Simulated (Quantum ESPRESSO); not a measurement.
# The (110) face of zinc-blende SiC (14-atom slab): surface electronic structure, part 3 of 5

Wanted: the bands by layer, the work function or ionisation potential, and valence spectra of the (110) face of zinc-blende SiC (14-atom slab).

Quantum ESPRESSO 7.5; DFT, PBEsol, plane waves, ultrasoft GBRV pseudopotentials, scalar-relativistic.

So far, work function, upper face (eV): step 4 (planar potential and vacuum level) 5.45.

## 5. Projected DOS and spectra

projwfc.x splits the states by atom and shell, which the spectra need, since each shell has its own cross section.

File projwfc.in:

```
&projwfc
  prefix = 'pes'
  outdir = './tmp'
  filpdos = 'pes'
  ngauss = 0
  degauss = 0.00882
  DeltaE = 0.05
  Emin = -28.41
  Emax = 13.59
/
```

Started as:

```
OMP_NUM_THREADS=1 mpirun -n 4 projwfc.x -in projwfc.in > projwfc.out
```

The program printed:

```text
[banner, memory and clock lines left out]
Program PROJWFC v.7.5 starts

          URL

     ./tmp/pes.save/

     IMPORTANT: XC functional enforced from input :
     Exchange-correlation= PBESOL
                           (   1   4  10   8   0   0   0)
     Any further DFT definition will be discarded
     Please, verify this is what you really want

     negative rho (up, down):  1.065E-03 0.000E+00

     Gaussian broadening (read from input): ngauss,degauss=   0    0.008820

     Calling projwave ....
     one sub-group per band group will be used

     linear algebra parallelized on   4 procs

  Problem Sizes
  natomwfc =           56
  nx       =           28
  nbnd     =           40
  nkstot   =           20
  npwx     =         2323
  nkb      =          182

     Atomic states used for projection
     (read from pseudopotential files):

     state #   1: atom   1 (C  ), wfc  1 (l=0 m= 1)
     state #   2: atom   1 (C  ), wfc  2 (l=1 m= 1)
     state #   3: atom   1 (C  ), wfc  2 (l=1 m= 2)
     state #   4: atom   1 (C  ), wfc  2 (l=1 m= 3)
     state #   5: atom   2 (Si ), wfc  1 (l=0 m= 1)
     state #   6: atom   2 (Si ), wfc  2 (l=1 m= 1)
     state #   7: atom   2 (Si ), wfc  2 (l=1 m= 2)
     state #   8: atom   2 (Si ), wfc  2 (l=1 m= 3)
     state #   9: atom   3 (Si ), wfc  1 (l=0 m= 1)
     state #  10: atom   3 (Si ), wfc  2 (l=1 m= 1)
     state #  11: atom   3 (Si ), wfc  2 (l=1 m= 2)
     state #  12: atom   3 (Si ), wfc  2 (l=1 m= 3)
     state #  13: atom   4 (C  ), wfc  1 (l=0 m= 1)
     state #  14: atom   4 (C  ), wfc  2 (l=1 m= 1)
     state #  15: atom   4 (C  ), wfc  2 (l=1 m= 2)
     state #  16: atom   4 (C  ), wfc  2 (l=1 m= 3)
     state #  17: atom   5 (Si ), wfc  1 (l=0 m= 1)
     state #  18: atom   5 (Si ), wfc  2 (l=1 m= 1)
     state #  19: atom   5 (Si ), wfc  2 (l=1 m= 2)
     state #  20: atom   5 (Si ), wfc  2 (l=1 m= 3)
     state #  21: atom   6 (C  ), wfc  1 (l=0 m= 1)
     state #  22: atom   6 (C  ), wfc  2 (l=1 m= 1)
     state #  23: atom   6 (C  ), wfc  2 (l=1 m= 2)
     state #  24: atom   6 (C  ), wfc  2 (l=1 m= 3)
     state #  25: atom   7 (Si ), wfc  1 (l=0 m= 1)
     state #  26: atom   7 (Si ), wfc  2 (l=1 m= 1)
     state #  27: atom   7 (Si ), wfc  2 (l=1 m= 2)
     state #  28: atom   7 (Si ), wfc  2 (l=1 m= 3)
     state #  29: atom   8 (C  ), wfc  1 (l=0 m= 1)
     state #  30: atom   8 (C  ), wfc  2 (l=1 m= 1)
     state #  31: atom   8 (C  ), wfc  2 (l=1 m= 2)
     state #  32: atom   8 (C  ), wfc  2 (l=1 m= 3)
[...]
state #  41: atom  11 (Si ), wfc  1 (l=0 m= 1)
     state #  42: atom  11 (Si ), wfc  2 (l=1 m= 1)
     state #  43: atom  11 (Si ), wfc  2 (l=1 m= 2)
     state #  44: atom  11 (Si ), wfc  2 (l=1 m= 3)
     state #  45: atom  12 (C  ), wfc  1 (l=0 m= 1)
     state #  46: atom  12 (C  ), wfc  2 (l=1 m= 1)
     state #  47: atom  12 (C  ), wfc  2 (l=1 m= 2)
     state #  48: atom  12 (C  ), wfc  2 (l=1 m= 3)
     state #  49: atom  13 (Si ), wfc  1 (l=0 m= 1)
     state #  50: atom  13 (Si ), wfc  2 (l=1 m= 1)
     state #  51: atom  13 (Si ), wfc  2 (l=1 m= 2)
     state #  52: atom  13 (Si ), wfc  2 (l=1 m= 3)
     state #  53: atom  14 (C  ), wfc  1 (l=0 m= 1)
     state #  54: atom  14 (C  ), wfc  2 (l=1 m= 1)
     state #  55: atom  14 (C  ), wfc  2 (l=1 m= 2)
     state #  56: atom  14 (C  ), wfc  2 (l=1 m= 3)

 k =   0.0000000000  0.0000000000  0.0000000000
==== e(   1) =   -14.25242 eV ====
     psi = 0.109*[#  25]+0.101*[#  17]+0.101*[#  33]+0.096*[#  29]+0.082*[#  21]
          +0.082*[#  37]+0.067*[#   9]+0.067*[#  41]+0.061*[#  13]+0.061*[#  45]
          +0.034*[#   5]+0.034*[#  49]+0.021*[#   1]+0.021*[#  53]+0.014*[#   6]
          +0.014*[#  50]+0.007*[#  10]+0.007*[#  42]+0.006*[#   2]+0.006*[#  54]
          +0.002*[#  14]+0.002*[#  46]+0.001*[#  18]+0.001*[#  34]
    |psi|^2 = 0.997
==== e(   2) =   -13.72715 eV ====
     psi = 0.101*[#  13]+0.101*[#  45]+0.095*[#   9]+0.095*[#  41]+0.067*[#   5]
          +0.067*[#  49]+0.050*[#   1]+0.050*[#  26]+0.050*[#  53]+0.045*[#  17]
          +0.045*[#  33]+0.042*[#  21]+0.042*[#  37]+0.031*[#  18]+0.031*[#  34]
          +0.015*[#   6]+0.015*[#  50]+0.014*[#  30]+0.010*[#   2]+0.010*[#  54]
          +0.008*[#  22]+0.008*[#  38]
    |psi|^2 = 0.997
==== e(   3) =   -12.64072 eV ====
     psi = 0.114*[#  29]+0.083*[#  25]+0.071*[#  18]+0.071*[#  34]+0.068*[#   1]
          +0.068*[#   5]+0.068*[#  49]+0.068*[#  53]+0.050*[#  13]+0.050*[#  45]
          +0.038*[#   9]+0.038*[#  41]+0.032*[#  10]+0.032*[#  42]+0.021*[#  22]
          +0.021*[#  38]+0.016*[#  21]+0.016*[#  37]+0.013*[#  17]+0.013*[#  33]
          +0.010*[#  14]+0.010*[#  46]+0.007*[#   2]+0.007*[#  54]+0.002*[#  28]
          +0.002*[#   6]+0.002*[#  50]+0.001*[#   4]+0.001*[#  56]+0.001*[#   8]
          +0.001*[#  52]
    |psi|^2 = 0.996
==== e(   4) =   -11.11697 eV ====
     psi = 0.109*[#  21]+0.109*[#  37]+0.099*[#   1]+0.099*[#  53]+0.075*[#  26]
          +0.071*[#  10]+0.071*[#  42]+0.065*[#   5]+0.065*[#  49]+0.057*[#  17]
          +0.057*[#  33]+0.024*[#  30]+0.021*[#  14]+0.021*[#  46]+0.007*[#  20]
          +0.007*[#  36]+0.006*[#   8]+0.006*[#  52]+0.004*[#   4]+0.004*[#  56]
          +0.003*[#   6]+0.003*[#  50]+0.003*[#   2]+0.003*[#  54]+0.002*[#  24]
          +0.002*[#  40]
    |psi|^2 = 0.996
==== e(   5) =    -9.86086 eV ====
     psi = 0.125*[#   1]+0.125*[#  53]+0.114*[#  29]+0.057*[#  13]+0.057*[#  45]
          +0.043*[#   5]+0.043*[#  49]+0.037*[#  18]+0.037*[#  34]+0.036*[#  10]
[...]
+0.006*[#  33]+0.003*[#  20]+0.003*[#  36]+0.002*[#  32]
    |psi|^2 = 0.995
==== e(   6) =    -9.31713 eV ====
     psi = 0.149*[#  13]+0.149*[#  45]+0.078*[#   1]+0.078*[#  53]+0.072*[#  12]
[...]
+0.001*[#   2]+0.001*[#  54]
    |psi|^2 = 0.994
==== e(   7) =    -9.29235 eV ====
     psi = 0.146*[#  29]+0.128*[#  21]+0.128*[#  37]+0.095*[#  28]+0.082*[#  20]
[...]
|psi|^2 = 0.994
==== e(   8) =    -6.70277 eV ====
     psi = 0.142*[#  32]+0.121*[#  24]+0.121*[#  40]+0.091*[#  16]+0.091*[#  48]
[...]
+0.001*[#   6]+0.001*[#  50]
    |psi|^2 = 0.997
==== e(   9) =    -6.31423 eV ====
     psi = 0.146*[#  16]+0.146*[#  48]+0.100*[#   9]+0.100*[#  41]+0.058*[#  24]
[...]
+0.002*[#  26]+0.001*[#  18]+0.001*[#  34]
    |psi|^2 = 0.996
==== e(  10) =    -5.61664 eV ====
     psi = 0.085*[#  22]+0.085*[#  38]+0.081*[#  25]+0.062*[#  28]+0.056*[#  32]
[...]
+0.001*[#  50]
    |psi|^2 = 0.995
==== e(  11) =    -4.53198 eV ====
     psi = 0.255*[#  30]+0.092*[#  20]+0.092*[#  36]+0.057*[#  14]+0.057*[#  46]
[...]
|psi|^2 = 0.996
[...]
+0.003*[#  33]+0.002*[#  13]+0.002*[#  45]
[...]
+0.029*[#  19]+0.029*[#  35]
[...]
+0.002*[#  56]
[...]
+0.024*[#  19]+0.024*[#  35]+0.019*[#  11]+0.019*[#  43]
[...]
+0.003*[#  11]+0.003*[#  43]
[...]
+0.002*[#  48]+0.001*[#   1]+0.001*[#  29]+0.001*[#  53]
[...]
+0.002*[#  36]
[...]
+0.007*[#  23]+0.007*[#  39]+0.002*[#  19]+0.002*[#  35]
[...]
+0.006*[#   7]+0.006*[#  51]
[...]
+0.003*[#  11]+0.003*[#  43]
[...]
+0.001*[#  44]+0.001*[#  13]+0.001*[#  45]
[...]
+0.003*[#  50]+0.001*[#  10]+0.001*[#  42]
[...]
+0.002*[#  38]+0.001*[#  32]
[...]
+0.002*[#  18]+0.002*[#  34]+0.001*[#  14]+0.001*[#  46]
[...]
+0.004*[#  21]+0.004*[#  37]+0.001*[#  16]+0.001*[#  48]
[...]
+0.002*[#  56]+0.002*[#  13]+0.002*[#  45]
[...]
+0.001*[#  36]+0.001*[#  37]+0.001*[#  29]
[...]
+0.002*[#  53]+0.001*[#   5]+0.001*[#  49]
[...]
+0.001*[#  18]+0.001*[#  34]
[...]
+0.002*[#  34]+0.002*[#  22]+0.002*[#  38]
[...]
+0.002*[#  53]+0.002*[#  30]
[...]
+0.001*[#  14]+0.001*[#  46]
[...]
k =   0.0000000000  0.1178510939  0.0000000000
[...]
+0.001*[#  34]
[...]
+0.002*[#   4]+0.002*[#  56]+0.001*[#  24]+0.001*[#  40]
[...]
+0.001*[#  20]+0.001*[#  36]+0.001*[#  48]
[...]
+0.002*[#  40]
[...]
+0.001*[#  42]
[...]
+0.003*[#  38]
[...]
+0.003*[#  54]+0.001*[#  30]
[...]
+0.003*[#  52]+0.002*[#  10]+0.002*[#  42]
[...]
+0.002*[#  46]
[...]
+0.003*[#  44]
[...]
+0.006*[#  34]+0.004*[#  17]+0.004*[#  33]
[...]
+0.003*[#  42]+0.002*[#   4]+0.002*[#  56]
[...]
+0.004*[#  33]+0.002*[#  21]+0.002*[#  37]
[...]
+0.003*[#  24]+0.003*[#  33]+0.003*[#  40]
[...]
+0.054*[#  11]+0.054*[#  43]+0.034*[#   7]+0.034*[#  51]
[...]
+0.028*[#  19]+0.028*[#  35]
[...]
+0.004*[#  50]+0.002*[#   2]+0.002*[#  54]
[...]
+0.024*[#  19]+0.024*[#  35]+0.016*[#  11]+0.016*[#  43]
[...]
+0.004*[#  37]+0.003*[#   5]+0.003*[#  49]
[...]
+0.006*[#  11]+0.006*[#  43]
[...]
+0.001*[#  37]
[...]
+0.001*[#  29]
[...]
+0.002*[#  22]+0.002*[#  38]+0.001*[#   8]+0.001*[#  52]
[...]
+0.002*[#  30]
[...]
k =   0.0000000000  0.2357021879  0.0000000000
[...]
+0.004*[#   4]+0.004*[#  24]+0.004*[#  40]+0.004*[#  56]
[...]
+0.004*[#  21]+0.004*[#  37]+0.003*[#   5]+0.003*[#  49]
[...]
+0.049*[#  11]+0.049*[#  43]+0.039*[#   7]+0.039*[#  51]
[...]
+0.008*[#  15]+0.008*[#  47]+0.007*[#  11]+0.007*[#  43]
[...]
k =   0.0000000000 -0.3535532818  0.0000000000
[...]
+0.001*[#  15]+0.001*[#  47]
[...]
+0.002*[#   3]+0.002*[#  55]
[...]
+0.002*[#  18]+0.002*[#  34]
[...]
+0.003*[#  40]+0.002*[#  10]+0.002*[#  42]
[...]
k =   0.1250000000  0.0000000000  0.0000000000
[...]
+0.001*[#  55]+0.001*[#  18]+0.001*[#  34]
[...]
+0.001*[#  56]
[...]
+0.002*[#  23]+0.002*[#  39]+0.001*[#  24]+0.001*[#  40]
[...]
+0.001*[#  32]
[...]
+0.001*[#  18]+0.001*[#  34]+0.001*[#  51]+0.001*[#  54]
[...]
+0.002*[#  56]+0.001*[#   2]+0.001*[#  54]
[...]
+0.001*[#  43]
[...]
+0.002*[#  21]+0.002*[#  37]+0.001*[#   1]+0.001*[#  53]
[...]
+0.001*[#   3]+0.001*[#  55]+0.001*[#   7]
[...]
+0.003*[#  27]+0.003*[#  11]+0.003*[#  43]
    |psi|^2 =
[... cut ...]
 27]+0.028*[#  13]
[...]
+0.004*[#  48]+0.003*[#  23]+0.003*[#  39]
[...]
+0.001*[#  36]
[...]
+0.001*[#  48]
[...]
+0.001*[#  50]+0.001*[#  23]+0.001*[#  39]
[...]
+0.001*[#   6]+0.001*[#  50]
[...]
+0.002*[#  45]+0.001*[#   4]+0.001*[#  56]
[...]
+0.004*[#   7]+0.004*[#  51]+0.002*[#  10]+0.002*[#  42]
[...]
+0.002*[#  43]+0.002*[#  46]+0.001*[#  24]+0.001*[#  40]
[...]
+0.002*[#  38]+0.002*[#  43]
[...]
+0.001*[#  18]+0.001*[#  34]
[...]
+0.001*[#  53]
[...]
+0.001*[#  42]
[...]
|psi|^2 = 0.989
==== e(  22) =    -1.34873 eV ====
     psi = 0.091*[#   2]+0.091*[#  54]+0.082*[#   4]+0.082*[#  56]+0.068*[#  32]
[...]
+0.002*[#  11]+0.002*[#  43]
    |psi|^2 = 0.987
==== e(  23) =    -0.93745 eV ====
     psi = 0.132*[#  16]+0.132*[#  48]+0.095*[#  22]+0.095*[#  38]+0.042*[#  12]
[...]
+0.002*[#  37]+0.001*[#  30]+0.001*[#  17]+0.001*[#  33]
    |psi|^2 = 0.986
==== e(  24) =    -0.65821 eV ====
     psi = 0.137*[#  32]+0.086*[#  24]+0.086*[#  40]+0.085*[#  31]+0.057*[#  23]
[...]
+0.001*[#  21]+0.001*[#  22]+0.001*[#  37]+0.001*[#  38]
    |psi|^2 = 0.987
==== e(  25) =    -0.35025 eV ====
     psi = 0.115*[#  24]+0.115*[#  40]+0.086*[#  32]+0.070*[#  31]+0.053*[#  28]
[...]
+0.002*[#  17]+0.002*[#  33]+0.001*[#  18]+0.001*[#  34]
    |psi|^2 = 0.986
==== e(  26) =    -0.30139 eV ====
     psi = 0.119*[#  30]+0.081*[#   4]+0.081*[#  56]+0.065*[#  22]+0.065*[#  38]
[...]
+0.001*[#  49]
    |psi|^2 = 0.986
==== e(  27) =     1.30087 eV ====
     psi = 0.219*[#   2]+0.219*[#  54]+0.097*[#   4]+0.097*[#  56]+0.040*[#   1]
[...]
|psi|^2 = 0.964
==== e(  28) =     1.50632 eV ====
     psi = 0.229*[#   2]+0.229*[#  54]+0.088*[#   4]+0.088*[#  56]+0.051*[#  22]
[...]
+0.006*[#  30]+0.003*[#   3]+0.003*[#  55]+0.002*[#  11]+0.002*[#  43]
          +0.002*[#  26]+0.001*[#  21]+0.001*[#  37]+0.001*[#  13]+0.001*[#  45]

    |psi|^2 = 0.967
==== e(  29) =     3.23760 eV ====
     psi = 0.210*[#   6]+0.210*[#  50]+0.111*[#   8]+0.111*[#  52]+0.031*[#   5]
          +0.031*[#  49]+0.017*[#  13]+0.017*[#  45]+0.014*[#  14]+0.014*[#  46]
          +0.012*[#  16]+0.012*[#  17]+0.012*[#  33]+0.012*[#  48]+0.012*[#  20]
          +0.012*[#  36]+0.010*[#   9]+0.010*[#  41]+0.010*[#  32]+0.008*[#   2]
          +0.008*[#  54]+0.007*[#  29]+0.007*[#  15]+0.007*[#  47]+0.005*[#  24]
          +0.005*[#  40]+0.005*[#  10]+0.005*[#  42]+0.004*[#   1]+0.004*[#   3]
          +0.004*[#  53]+0.004*[#  55]+0.003*[#   4]+0.003*[#  56]+0.003*[#  12]
          +0.003*[#  44]+0.003*[#  25]
```

The job ended after 1.9 s (4 MPI ranks of Arm Neoverse V1, shared host).

Numbers from this step:

- zero of energy: Fermi level
- share of occupied states in no projected shell: 0.0106 of the occupied states in the window
- DOS at the Fermi level: 0.9754 states/eV/cell

The DOS has structure finer than the step of the table below, so its rows give means over 0.5 eV, whole bins alone (the curve runs from -16.2 to 5.63 eV). Peaks (eV: height): total -7.67: 8.14, -3.57: 10.3, -2.57: 9.04, -1.87: 8.34; C 2p -3.57: 6.37, -2.57: 6.20, -1.87: 6.17, -0.47: 6.12; Si 3p -4.97: 1.96, -3.57: 3.29, -2.67: 2.47, 2.13: 2.89; C 2s -12.47: 2.13, -12.07: 2.32, -11.57: 2.89, -11.07: 2.31; Si 3s -13.47: 0.893, -12.47: 0.995, -7.67: 2.22, 5.13: 1.04.

The DOS by E, zero at the Fermi level; means over each step; values in states/eV/cell:

```csv
E (eV),total,C 2p,Si 3p,C 2s,Si 3s
-15.5,0.745,0.0314,0.105,0.291,0.316
-15.0,1.58,0.106,0.340,0.577,0.547
-14.5,1.42,0.119,0.362,0.509,0.422
-14.0,2.14,0.192,0.570,0.785,0.587
-13.5,2.47,0.229,0.686,0.937,0.610
-13.0,2.31,0.208,0.665,0.928,0.501
-12.5,4.02,0.325,1.12,1.74,0.823
-12.0,3.83,0.268,1.08,1.77,0.685
-11.5,4.52,0.252,1.44,2.26,0.543
-11.0,3.81,0.160,1.33,2.04,0.253
-10.5,1.04,0.0143,0.401,0.605,0.00947
-10.0,0.00224,2.8e-5,8.7e-4,0.00133,0
-9.5,0.0445,0.0208,0.0141,8.2e-4,0.00843
-9.0,0.380,0.179,0.112,0.0123,0.0738
-8.5,1.78,0.850,0.475,0.0863,0.356
-8.0,4.58,2.29,0.883,0.216,1.17
-7.5,6.61,3.30,0.991,0.515,1.77
-7.0,2.99,1.44,0.593,0.332,0.598
-6.5,2.94,1.41,0.662,0.415,0.423
-6.0,3.10,1.60,0.813,0.313,0.345
-5.5,4.07,2.22,1.29,0.227,0.295
-5.0,5.40,2.97,1.61,0.370,0.399
-4.5,5.53,3.12,1.75,0.272,0.334
-4.0,5.01,3.01,1.49,0.207,0.255
-3.5,9.06,5.58,2.80,0.281,0.315
-3.0,6.04,3.95,1.75,0.114,0.150
-2.5,7.53,5.19,1.98,0.123,0.140
-2.0,7.11,5.18,1.57,0.130,0.101
-1.5,3.22,2.48,0.593,0.0469,0.0358
-1.0,1.52,1.14,0.234,0.0667,0.0225
-0.5,5.84,4.74,0.541,0.302,0.0483
0.0,1.33,1.03,0.138,0.0982,0.00732
0.5,0.357,0.0551,0.245,0.0260,0.0111
1.0,0.883,0.201,0.507,0.0778,0.0366
1.5,1.77,0.335,1.08,0.137,0.116
2.0,3.57,0.714,2.02,0.289,0.279
2.5,2.73,0.511,1.48,0.255,0.217
3.0,2.15,0.337,0.930,0.313,0.239
3.5,3.86,0.710,1.50,0.529,0.337
4.0,3.52,0.728,1.25,0.394,0.338
4.5,3.92,0.863,1.21,0.280,0.484
5.0,5.51,0.955,1.60,0.449,0.792
```

This run's widths, added to any smearing of the DOS itself: Gaussian 0.35 eV, Lorentzian 0.2 eV plus 0.03 an eV of depth. The intensity by binding energy, zero at the Fermi level; values in % of the maximum within 13 eV:

```csv
binding energy (eV),21.2 eV,100 eV,1253.6 eV,1486.7 eV,9251.7 eV
-1,2.35,2.35,1.12,1.08,0.701
0,27.1,24.8,7.64,7.19,3.56
1,36.6,32.7,11.0,10.3,5.35
2,93.4,81.9,29.2,27.3,13.0
3,86.4,84.4,37.5,35.6,19.5
4,68.7,73.3,42.1,40.8,26.8
5,58.4,68.7,48.5,47.7,35.2
6,37.2,48.0,41.5,41.5,34.2
7,37.2,51.6,59.3,60.5,58.4
8,42.1,55.7,71.2,73.4,75.7
9,8.52,13.8,16.3,16.5,15.3
10,2.94,13.1,15.1,15.0,10.7
11,7.65,68.0,78.7,77.4,50.8
12,-,75.0,98.8,98.6,75.1
13,-,51.3,72.4,72.8,59.5
14,-,37.5,57.2,57.9,50.2
15,-,23.8,39.6,40.4,36.9
16,-,7.30,12.6,12.9,12.0
```

Maxima picked by a test of local sharpness, so broad peaks and shoulders can be missing; peaks within 0.45 eV of a curve's cut are left out. Valence peaks, by row:

```csv
photon energy (eV),binding energy (eV),height (% of the maximum within 13 eV),main shell,its share (%)
21.2,7.598,53.87,C 2p,92.98
21.2,4.548,62.89,C 2p,94.88
21.2,3.498,97.13,C 2p,96.15
21.2,2.648,100,C 2p,97.23
21.2,1.998,93.73,C 2p,97.69
21.2,0.4982,81.2,C 2p,97.91
100,11.5,78.92,C 2s,70.81
100,7.598,71.51,C 2p,45.53
100,4.648,71.65,C 2p,54.42
100,3.498,100,C 2p,61.5
100,2.648,93.33,C 2p,68.58
100,0.4982,71.72,C 2p,78.51
1254,12.2,100,C 2s,54.85
1254,11.6,98.12,C 2s,61.41
1254,7.598,93.42,Si 3s,73.82
1254,5.748,42.34,Si 3s,45.3
1254,4.898,49.23,Si 3s,40.76
1254,3.548,51.24,Si 3p,43.58
1254,2.748,37.69,Si 3p,50.32
1254,0.4982,20.43,C 2s,41.81
1487,12.2,100,C 2s,53.49
1487,7.598,96.41,Si 3s,76.26
1487,5.798,42.03,Si 3s,49.22
1487,4.898,48.37,Si 3s,44.21
1487,3.548,49.11,Si 3p,41.45
1487,0.4982,19.15,C 2s,43.43
9252,12.25,78.02,Si 3s,59.58
9252,7.598,100,Si 3s,90.94
9252,4.898,35.54,Si 3s,74.28
9252,3.548,29.35,Si 3s,67.94
9252,0.4982,9.306,C 2s,49.53
```

(Part 3 of 5 ends here.)

[Logs are printed without paths, hosts, clocks, repeated set-up lines and the standing remarks that a program may print on its own settings, such as how far it seeks lower states.]

[Hosts, paths, dates, database ids (printed as entryN), source tags and the programs' standing remarks are cut or masked in the printed files.]

[Maps of the electrostatic potential energy from the unnamed code leave out the sawtooth potential of an applied field or a dipole correction, so their vacuum need not be flat; work functions include it.]
